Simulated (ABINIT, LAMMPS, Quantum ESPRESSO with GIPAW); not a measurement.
# Si13H2O27: predicting 17O parameters site by site

The model is an amorphous hydroxylated silica of 42 atoms, Si13H2O27, relaxed by DFT.

```
Si H O
1.0
     8.19909    0.16662    0.29748
     0.18314    8.87827   -0.28555
     0.29940   -0.27662    8.05608
Si H O
13 2 27
Direct
  0.25736 0.20074 0.53421
  0.12137 0.63097 0.00376
  0.82633 0.51693 0.62049
  0.44469 0.07969 0.18109
  0.44218 0.72905 0.15431
  0.65818 0.47040 0.95225
  0.45265 0.21501 0.85684
  0.18775 0.53623 0.63957
  0.89799 0.17827 0.48180
  0.50775 0.70862 0.53705
  0.80424 0.18912 0.12693
  0.69016 0.96973 0.69109
  0.90839 0.89862 0.95738
  0.89711 0.64603 0.17118
  0.73942 0.91271 0.19049
  0.82153 0.33803 0.56571
  0.07551 0.13415 0.54696
  0.42994 0.90536 0.10777
  0.16548 0.51254 0.83980
  0.81635 0.86549 0.78602
  0.79646 0.52862 0.82156
  0.00698 0.58415 0.57555
  0.33656 0.17033 0.70899
  0.35657 0.11894 0.36724
  0.64051 0.10319 0.19549
  0.81874 0.84038 0.12988
  0.91536 0.08358 0.98282
  0.07937 0.79861 0.93494
  0.27461 0.64952 0.11858
  0.37284 0.18861 0.04470
  0.67265 0.59906 0.53894
  0.24925 0.38316 0.52463
  0.54122 0.86873 0.63483
  0.97579 0.56642 0.12239
  0.77819 0.04251 0.52870
  0.61678 0.10429 0.82525
  0.91849 0.19871 0.28292
  0.74024 0.35017 0.06917
  0.58661 0.62385 0.05371
  0.33387 0.65366 0.61639
  0.48188 0.73754 0.34651
  0.51152 0.38862 0.85575
```

Atoms are numbered through the whole cell, in this order.

| atom | surroundings | mean bond (Å) | bridge angle (°) |
| --- | --- | --- | --- |
| O16 | bridging Si-O-Si | 1.620 | 154 |
| O17 | bridging Si-O-Si | 1.626 | 137 |
| O18 | bridging Si-O-Si | 1.635 | 144 |
| O19 | bridging Si-O-Si | 1.643 | 133 |
| O20 | bridging Si-O-Si | 1.633 | 132 |
| O21 | bridging Si-O-Si | 1.617 | 134 |
| O22 | bridging Si-O-Si | 1.650 | 130 |
| O23 | bridging Si-O-Si | 1.624 | 152 |
| O24 | bridging Si-O-Si | 1.631 | 165 |
| O25 | bridging Si-O-Si | 1.645 | 147 |
| O26 | Si-OH | 1.650 | - |
| O27 | bridging Si-O-Si | 1.644 | 124 |
| O28 | bridging Si-O-Si | 1.639 | 129 |
| O29 | bridging Si-O-Si | 1.614 | 149 |
| O30 | bridging Si-O-Si | 1.640 | 128 |
| O31 | bridging Si-O-Si | 1.635 | 156 |
| O32 | bridging Si-O-Si | 1.631 | 140 |
| O33 | bridging Si-O-Si | 1.621 | 141 |
| O34 | Si-OH | 1.622 | - |
| O35 | bridging Si-O-Si | 1.633 | 140 |
| O36 | bridging Si-O-Si | 1.628 | 138 |
| O37 | bridging Si-O-Si | 1.623 | 137 |
| O38 | bridging Si-O-Si | 1.621 | 158 |
| O39 | bridging Si-O-Si | 1.613 | 153 |
| O40 | bridging Si-O-Si | 1.628 | 155 |
| O41 | bridging Si-O-Si | 1.604 | 167 |
| O42 | bridging Si-O-Si | 1.641 | 130 |

Q: Estimate the NMR parameters of these atoms (PBE; GIPAW shieldings, PAW field gradients).

Shifts follow from reference lines fitted to measured solids with this functional and these files. 17O: δ = (262.7 − σ) / 1.179, zero at liquid water, fitted to 6 measured sites in Al2O3, Li2SO4·H2O, MgO and SiO2, with a scatter of 5.2 ppm (standard error over the points kept). Those crystals were relaxed in atoms and cell by pw.x. The σ that goes into the line is σ_iso plus the shape term of a spherical sample, 7.0 ppm here. No line is used for 1H: fewer than four measured compounds were at hand.

σ_iso holds no macroscopic shape term. The field-gradient run gave no result, so no couplings are given.

| atom | σ_iso (ppm) | δ_iso (ppm) |
| --- | --- | --- |
| O16 | 202.8 | 44.8 |
| O17 | 207.9 | 40.6 |
| O18 | 206.3 | 41.9 |
| O19 | 196.8 | 50.0 |
| O20 | 199.6 | 47.5 |
| O21 | 194.0 | 52.3 |
| O22 | 202.4 | 45.2 |
| O23 | 214.3 | 35.1 |
| O24 | 222.8 | 27.9 |
| O25 | 183.1 | 61.5 |
| O26 | 209.7 | 39.0 |
| O27 | 193.3 | 52.9 |
| O28 | 202.1 | 45.5 |
| O29 | 209.4 | 39.3 |
| O30 | 204.4 | 43.5 |
| O31 | 213.2 | 36.0 |
| O32 | 200.5 | 46.8 |
| O33 | 212.8 | 36.3 |
| O34 | 230.3 | 21.5 |
| O35 | 212.2 | 36.9 |
| O36 | 191.8 | 54.2 |
| O37 | 205.8 | 42.3 |
| O38 | 210.0 | 38.8 |
| O39 | 209.0 | 39.6 |
| O40 | 212.3 | 36.8 |
| O41 | 213.1 | 36.1 |
| O42 | 197.6 | 49.2 |

A cell this small, quenched at 20 K/ps, samples local units but gives no reliable shares of them. The protons were placed by hand on the quenched network, which was not melted with them. The response used a single k-point, (¼, ¼, ¼). In tests on three oxide cells of about 25 atoms that left errors of 1 to 3.5 ppm on Si and Al, under 1 ppm on B, Li and H and 5 to 12 ppm on O (r.m.s., against a shifted 2×2×2 mesh); other nuclei were not tested. Spans missed by up to 10 ppm on Si and Al and by tens of ppm on O, so none are given for anions. The reference line of 17O has a scatter of 5.2 ppm. gipaw.x counted a few levels as not converged, no more than the empty bands of the run.

Simulated data, not a measurement (program: Quantum ESPRESSO with GIPAW).

Measured cost of this study's runs, whether or not they are used above (PBE, Si13H2O27, 42 atoms, k-mesh 1×1×1, cutoff 50 Ry), all on 8 MPI ranks of Arm Neoverse N1, shared host:

| program | run | wall time |
| --- | --- | --- |
| Quantum ESPRESSO's pw.x | SCF | 6.1 min |
| Quantum ESPRESSO's gipaw.x | NMR shieldings | 27 min |

Each time is that of one step. Some steps read the files of earlier runs, which need not all be listed here.

[Logs are printed without paths, hosts, clocks, repeated set-up lines and the standing remarks that a program may print on its own settings, such as how far it seeks lower states.]

[Hosts, paths, dates, database ids (printed as entryN), source tags and the programs' standing remarks are cut or masked in the printed files.]

[Where a shifted k mesh is named, it is that of the shielding runs; field gradients and relaxations by the unnamed code can have run on the unshifted mesh.]

[This study's Quantum ESPRESSO runs used a patched development version (8.0dev).]
